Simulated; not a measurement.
## Ti2NCl2 MXene monolayer in a perpendicular field

Wanted: the out-of-plane response of the Ti2NCl2 MXene monolayer. A positive field points along +c.

Calculated with an electronic-structure code; plane-wave DFT, PBE-D3(BJ), built-in PAW.

This is a report of a sequence of runs, with most program output left out.

## (1) The structure

The cell holds 5 atoms: 2 Cl, 2 Ti and 1 N. Cell: a = 3.029 Å, b = 3.029 Å, c = 42.751 Å, α = 90.0°, β = 90.0°, γ = 120.0°. Vacuum lies along c.

## (2) Relaxation

The starting cell is a guess, so the in-plane lattice and the atoms are relaxed first, with the slab cut off from its images along the normal.

input.yaml

```yaml
crystal:
  lattice:
    - [3.02874, 0.0, 0.0]
    - [-1.51437, 2.6229657815, 0.0]
    - [0.0, 0.0, 42.7506662338]
  atoms:
    - { symbol: Cl, position: [0.3333333333, 0.6666666667, 0.4315722216] }
    - { symbol: Ti, position: [0.6666666667, 0.3333333333, 0.4720458132], spin: 1.0 }
    - { symbol: "N", position: [0.0, 0.0, 0.5] }
    - { symbol: Ti, position: [0.3333333333, 0.6666666667, 0.5279541868], spin: 1.0 }
    - { symbol: Cl, position: [0.6666666667, 0.3333333333, 0.5684277784] }
  periodic: [true, true, false]
magnetization:
  spin_polarized: true
kpoints:
  mp_grid: { grid: [12, 12, 1] }
hamiltonian:
  xc: pbe
  dispersion: d3bj
scf:
  occupations: { method: fermi_dirac, width: 0.05 }
  convergence: { dr2_threshold: 1.0e-09 }
relax:
  f_tol: 0.004
  max_steps: 90
  cell: {}
output:
  write_potential: true
  write_density: true
  volumetric_format: npy
```

Started as:

```bash
$ dft run input.yaml --threads 2 --pin off --max-ram 3072MiB --backend cpu --events-out ev --progress --plain --runs-dir out
```

Run time: 93 s. Hardware: 2 threads of Intel Xeon 6975P-C (Granite Rapids), shared host; peak memory 0.9 GiB; 3 min of CPU time.

Step by step:

```
step  energy less that of the first step (eV)  largest force component (eV/Å)  volume (Å³)
   1                                   0.0000                          1.7060       339.62
   2                                  -0.4991                          0.3125       367.33
   3                                  -0.5268                          0.2731       379.31
   4                                  -0.5314                          0.0305       378.43
   5                                  -0.5316                          0.0062       378.39
   6                                  -0.5316                          0.0002       378.41
  7*                                  -0.5446                          0.0005       378.41
   8                                  -0.5446                          0.0019       379.11
   9                                  -0.5446                          0.0000       379.28
 10*                                  -0.5448                          0.0001       379.28
```

Relaxation steps marked * repeat the geometry before them on a plane-wave basis chosen anew for their cell, so energy and pressure can jump there.

Forces are held to the 12 operations that the run works with; a distortion that breaks them can't arise in this run.

| cell as run | before | after | change |
| --- | --- | --- | --- |
| a (Å) | 3.029 | 3.201 | +5.7 % |
| b (Å) | 3.029 | 3.201 | +5.7 % |

The atoms that moved most (Å, along periodic axes as changes of fractional coordinates times the final cell, across vacuum about the mean position):

| atom | dx | dy | dz | length |
| --- | --- | --- | --- | --- |
| Cl1 | 0.000 | 0.000 | 0.230 | 0.230 |
| Cl5 | 0.000 | 0.000 | -0.230 | 0.230 |
| Ti2 | 0.000 | 0.000 | 0.179 | 0.179 |
| Ti4 | 0.000 | 0.000 | -0.179 | 0.179 |

Final coordinates:

```xyz
5
Lattice="3.2007 0.0000 0.0000 -1.6003 2.7719 0.0000 0.0000 0.0000 42.7507" Properties=species:S:1:pos:R:3
Cl    0.0000    1.8479   18.6799
Ti    1.6003    0.9240   20.3589
N     0.0000    0.0000   21.3753
Ti    0.0000    1.8479   22.3917
Cl    1.6003    0.9240   24.0707
```

Numbers from this step:

| Item | Value |
| --- | --- |
| energy at zero smearing | -7552.1616 eV |

The lattice constant a goes from 3.029 to 3.201 Å.

## (3) Atoms held, field 0

A sawtooth potential applies the field, turning back in the middle of the vacuum. With the dipole correction the typed value is the field outside the slab. The induced dipole is small, so the SCF threshold is tight.

The cell differs from the one that the last finished run ended in (c 42.751 → 23.391 Å).

input.yaml

```yaml
crystal:
  lattice:
    - [3.2006841117, 0.0, 0.0]
    - [-1.6003420558, 2.7718737502, 0.0]
    - [0.0, 0.0, 23.3908109401]
  atoms:
    - { symbol: Cl, position: [0.3333333333, 0.6666666667, 0.3847664804] }
    - { symbol: Ti, position: [0.6666666667, 0.3333333333, 0.4565463487] }
    - { symbol: "N", position: [0.0, 0.0, 0.5] }
    - { symbol: Ti, position: [0.3333333333, 0.6666666667, 0.5434536513] }
    - { symbol: Cl, position: [0.6666666667, 0.3333333333, 0.6152335196] }
kpoints:
  mp_grid: { grid: [18, 18, 1] }
  band_path:
    path: [[0, 0, 0], [0.5, 0, 0], [0.33333333, 0.33333333, 0], [0, 0, 0]]
    npoints: 16
hamiltonian:
  xc: pbe
  dispersion: d3bj
scf:
  occupations: { method: fermi_dirac, width: 0.02585 }
  convergence: { dr2_threshold: 1.0e-10 }
efield:
  axis: 3
  dipole_correction: true
  ramp_position: 0.97
  ramp_width: 0.06
  amplitude: 0
output:
  dos: { projected: true, e_range: [-6, 5] }
  write_potential: true
  write_density: true
  volumetric_format: npy
  elf: true
```

The job ended after 9.1 s (2 threads; peak memory 0.61 GiB; 18 s of CPU time).

Numbers from this step:

```yaml
energy_at_zero_smearing: -7552.1673 eV
work_function_upper_face: 4.276 eV
dipole_along_the_normal: 3.89e-8 e·Å
```

Running mean over a fixed 2.8 Å (it still follows the layers) of the planar mean; the ramp of the sawtooth is left out. Table of electron's electrostatic potential energy less the Fermi level by z:

```
z (Å)  electron's electrostatic potential energy less the Fermi level (eV)
    3                                                                 4.28
    4                                                                 4.28
    5                                                                 4.27
    6                                                                 4.25
    7                                                                 3.60
    8                                                               -0.736
    9                                                                -4.64
   10                                                                -8.81
   11                                                                -9.74
   12                                                                -10.6
   13                                                                -9.17
   14                                                                -6.68
   15                                                                -2.16
   16                                                                 2.21
   17                                                                 4.19
   18                                                                 4.27
   19                                                                 4.28
   20                                                                 4.28
```

The density of states has structure finer than the step of the table below, so its rows give means over 0.25 eV, whole bins alone (the curve runs from -6 to 1.25 eV). Peaks (eV: height): -5.500: 10.6, -5.310: 31.8, -4.760: 12.2, -4.540: 12.2, 0.420: 10.3, 1.170: 7.70.

Table of density of states by energy, zero at the Fermi level; means over each step:

```csv
energy (eV),density of states (states/eV a cell)
-5.75,3.18
-5.50,6.60
-5.25,7.87
-5.00,5.20
-4.75,6.90
-4.50,6.09
-4.25,5.11
-4.00,3.60
-3.75,2.23
-3.50,1.35
-3.25,0.586
-3.00,0.341
-2.75,0
-2.50,0
-2.25,0.0996
-2.00,1.00
-1.75,1.17
-1.50,1.41
-1.25,2.13
-1.00,1.31
-0.75,0.868
-0.50,1.21
-0.25,2.07
0.00,1.63
0.25,1.25
0.50,3.42
0.75,2.19
1.00,3.94
```

Projected DOS per atom over height of the atomic layer and energy from the Fermi level. Layers: Cl Ti N Ti Cl from below.

Ten even steps from '_' (0.00 states/eV) to '@' (2.04 states/eV), each cell a mean:
```
__@@..@@__
__++__++__
__++__++__
__--__--__
__==__==__
__::__::__
__::__::__
__--__--__
__::__::__
__::__::__
__________
__________
__________
..______..
::______::
++______++
%%..--..%%
%%::@@::%%
@@::##::@@
**--@@--**
##--@@--##
++......++
```
Columns: height of the atomic layer (Å) from 9 to 14.4 (not evenly spaced); rows upwards: energy from the Fermi level (eV) from -5.96 to 1.24.

Electronic bands along the path, in eV, zero at the Fermi level:

```
  point  band 19  band 20  band 21  band 22  band 23  band 24  band 25  band 26
      Γ    -2.92    -2.92    -0.74    -0.74     0.41     1.22     1.38     1.38
halfway    -3.93    -3.65    -1.54     0.13     0.45     1.16     1.51     1.65
      M    -4.27    -3.99    -2.18     1.06     1.23     1.73     1.78     1.80
halfway    -4.88    -4.54    -1.38     0.60     0.79     1.62     1.91     2.12
      K    -5.26    -4.54    -0.05    -0.05     0.00     1.83     1.83     1.87
halfway    -4.31    -4.20    -1.19    -0.41     1.00     1.29     1.38     1.98
      Γ    -2.92    -2.92    -0.74    -0.74     0.41     1.22     1.38     1.38
```

ELF in the ca plane at fractional y = 0.333, with atoms of Ti and Cl within 0.2 Å of it. It is the smooth field of the valence electrons, not physical close to the nuclei.

Ten even steps from '0' (0.00) to '9' (0.88), each cell a mean:
```
00000000000000001245531343223112699998520000
00000000000000000001103656412214897899741000
00000000000000000000004514612225884699852000
00000000000000000011212656412214898899741000
00000000000000001345641233233111589997520000
00000000000000013678874112453111145542100000
00000000000000014789985224663121011100000000
00000000000000013678873112453111156653100000
```
Columns run along c (16.0 Å, from fractional 0.08 to 0.76 of the cell), rows up along a (3.2 Å). Atoms in or near the plane, at fractional coordinates: Ti at (0.46, 0.67), Cl at (0.62, 0.67).

Electrostatic potential energy in the ca plane at fractional y = 0.333, with atoms of Ti and Cl within 0.2 Å of it. With pseudopotentials it is smooth inside the atoms' cores, unlike the true potential.

Ten even steps from '0' (-37 eV) to '9' (6 eV), each cell a mean:
```
99999999999999999886434788888754589999999999
99999999999999999873000478888500048999999999
99999999999999999862000378998300028999999999
99999999999999999873101478888510058999999999
99999999999999999887445788888865689999999999
99999999999999988888888887667888999999999999
99999999999999987788888887557899999999999999
99999999999999988888878887667888999999999999
```
Columns run along c (16.0 Å, from fractional 0.14 to 0.82 of the cell; values clipped at the 3rd and 97th percentile), rows up along a (3.2 Å). Atoms in or near the plane, at fractional coordinates: Ti at (0.46, 0.67), Cl at (0.62, 0.67).

Valence density in the ca plane at fractional y = 0.333, with atoms of Ti and Cl within 0.2 Å of it. It is the smooth field of the valence electrons, not physical close to the nuclei.

Ten steps, logarithmic in the rise over the least value, from '0' (0.0 e/Å³) to '9' (9.7 e/Å³), each cell a mean:
```
00000000000000122223565332222355532000000000
00000000000000011125898522223565653100000000
00000000000000001136999622123553553100000000
00000000000000011225897422223566653100000000
00000000000000122223454332222345431000000000
00000000000000234332223333332222210000000000
00000000000001234432223344432211100000000000
00000000000000133332223333332223210000000000
```
Columns run along c (16.0 Å, from fractional 0.14 to 0.82 of the cell), rows up along a (3.2 Å). Atoms in or near the plane, at fractional coordinates: Ti at (0.46, 0.67), Cl at (0.62, 0.67).

The work function of the upper face is 4.28 eV.

## (4) Atoms held, field 0.1 V/Å

input.yaml: that of step 3 with these lines changed.

```diff
@@ -27,5 +27,4 @@
   ramp_width: 0.06
-  amplitude: 0
+  amplitude: 0.1
 output:
-  dos: { projected: true, e_range: [-6, 5] }
   write_potential: true
@@ -33,2 +32 @@
   volumetric_format: npy
-  elf: true
```

Run time: 11 s. Hardware: 2 threads; peak memory 0.58 GiB; 21 s of CPU time.

The dipole is 0.0332 e·Å.

## (5) Single point, field -0.1 V/Å

input.yaml: that of step 4 with these lines changed.

```diff
@@ -27,3 +27,3 @@
   ramp_width: 0.06
-  amplitude: 0.1
+  amplitude: -0.1
 output:
```

Run time: 10 s. Hardware: 2 threads; peak memory 0.59 GiB.

The dipole is -0.0332 e·Å.

## (6) Response, atoms held

This step: plane-wave DFT, PBE-D3(BJ), built-in PAW; response to a field along the normal, atoms held.

The dipoles give the slope, and the difference of two potentials shows where the field is screened.

This step gave:

| Item | Value |
| --- | --- |
| equivalent conductor thickness p/(ε₀AE) | 6.779 Å |
| distance between the outer atoms | 5.391 Å |

Table of dipole of the cell by applied field:

| applied field (V/Å) | dipole of the cell (e·Å) |
| --- | --- |
| -0.1000 | -0.0332 |
| 0.0000 | 3.9e-8 |
| 0.1000 | 0.0332 |

Local field over the applied field, running mean. From the potentials at -0.1 and 0.1 V/Å; running mean over 2.5 Å. Table of local field over applied field by z:

z (Å), local field over applied field and a bar:
```
     4.09      1.000 ##############################
     4.53      1.000 ##############################
     4.97      0.999 ##############################
     5.26      0.997 ##############################
     5.70      0.992 ##############################
     6.14      0.977 #############################
     6.58      0.941 ############################
     7.02      0.862 ##########################
     7.31      0.782 #######################
     7.75      0.636 ###################
     8.19      0.478 ##############
     8.63      0.332 #########
     9.06      0.223 ######
     9.50      0.150 ###
     9.79      0.118 ##
    10.23      0.091 #
    10.67      0.077 #
    11.11      0.064 #
    11.55      0.046 
    11.84      0.046 
    12.28      0.064 #
    12.72      0.077 #
    13.16      0.091 #
    13.60      0.118 ##
    13.89      0.150 ###
    14.33      0.223 ######
    14.77      0.332 #########
    15.20      0.478 ##############
    15.64      0.636 ###################
    16.08      0.782 #######################
    16.37      0.862 ##########################
    16.81      0.941 ############################
    17.25      0.977 #############################
    17.69      0.992 ##############################
    18.13      0.997 ##############################
    18.42      0.999 ##############################
    18.86      1.000 ##############################
    19.30      1.000 ##############################
```

Electrons, planar mean, per unit field. The induced electron density by z:

| z (Å) | induced electron density (e/Å³ per V/Å) |
| --- | --- |
| 4.5 | 1.4e-6 |
| 5.0 | 5.2e-6 |
| 5.5 | 1.9e-5 |
| 6.0 | 6.6e-5 |
| 6.5 | 2.2e-4 |
| 7.0 | 6.8e-4 |
| 7.5 | 0.00188 |
| 8.0 | 0.00365 |
| 8.5 | 0.00278 |
| 9.0 | 0.00111 |
| 9.5 | -4.7e-4 |
| 10.0 | -0.00110 |
| 10.5 | 0.00142 |
| 11.0 | 7.2e-4 |
| 11.5 | 1.2e-4 |
| 12.0 | -2.3e-4 |
| 12.5 | -0.00113 |
| 13.0 | -8.3e-4 |
| 13.5 | 0.00133 |
| 14.0 | 5.3e-5 |
| 14.5 | -0.00140 |
| 15.0 | -0.00329 |
| 15.5 | -0.00334 |
| 16.0 | -0.00154 |
| 16.5 | -5.4e-4 |
| 17.0 | -1.7e-4 |
| 17.5 | -5.1e-5 |
| 18.0 | -1.4e-5 |
| 18.5 | -4.0e-6 |
| 19.0 | -1.1e-6 |

By hand: between -0.1 and 0.1 V/Å the dipole changes by 0.06648 e·Å, a slope of 0.3324 e·Å²/V. A perfect conductor of thickness t has p = ε₀AEt, so t = 180.95 × 0.3324 / 8.872 = 6.78 Å (e/ε₀ = 180.95 V·Å, A in Å²).

The induced dipole is that of a conductor 6.78 Å thick.

## (7) Outcome

| Item | Value |
| --- | --- |
| gap without field | none |
| work function, upper face | 4.28 eV |
| equivalent conductor thickness, atoms held | 6.78 Å |

In words: The induced dipole equals that of a perfect conductor 6.78 Å thick, while the outer atoms lie 5.39 Å apart. There is no gap over 0.03 eV, with or without the field. The first relaxation ran with spin and lost its moment, and the later runs have none; other magnetic states were not tried. The MXene's terminations sit over the metal atoms of its far layer; the site over carbon or nitrogen, which some compounds prefer, was not run.

[Logs are printed without paths, hosts, clocks, repeated set-up lines and the standing remarks that a program may print on its own settings, such as how far it seeks lower states.]

[Hosts, paths, dates, database ids (printed as entryN), source tags and the programs' standing remarks are cut or masked in the printed files.]

[Maps of the electrostatic potential energy from the program leave out the sawtooth potential of an applied field or a dipole correction, so their vacuum need not be flat; planar profiles and work functions include it.]

[The density of states shown here was stored with 400 of the rows of the run's finer table, so its peaks can read low, often by over a quarter, or be missed, and its means over a window can be off by a tenth or more.]
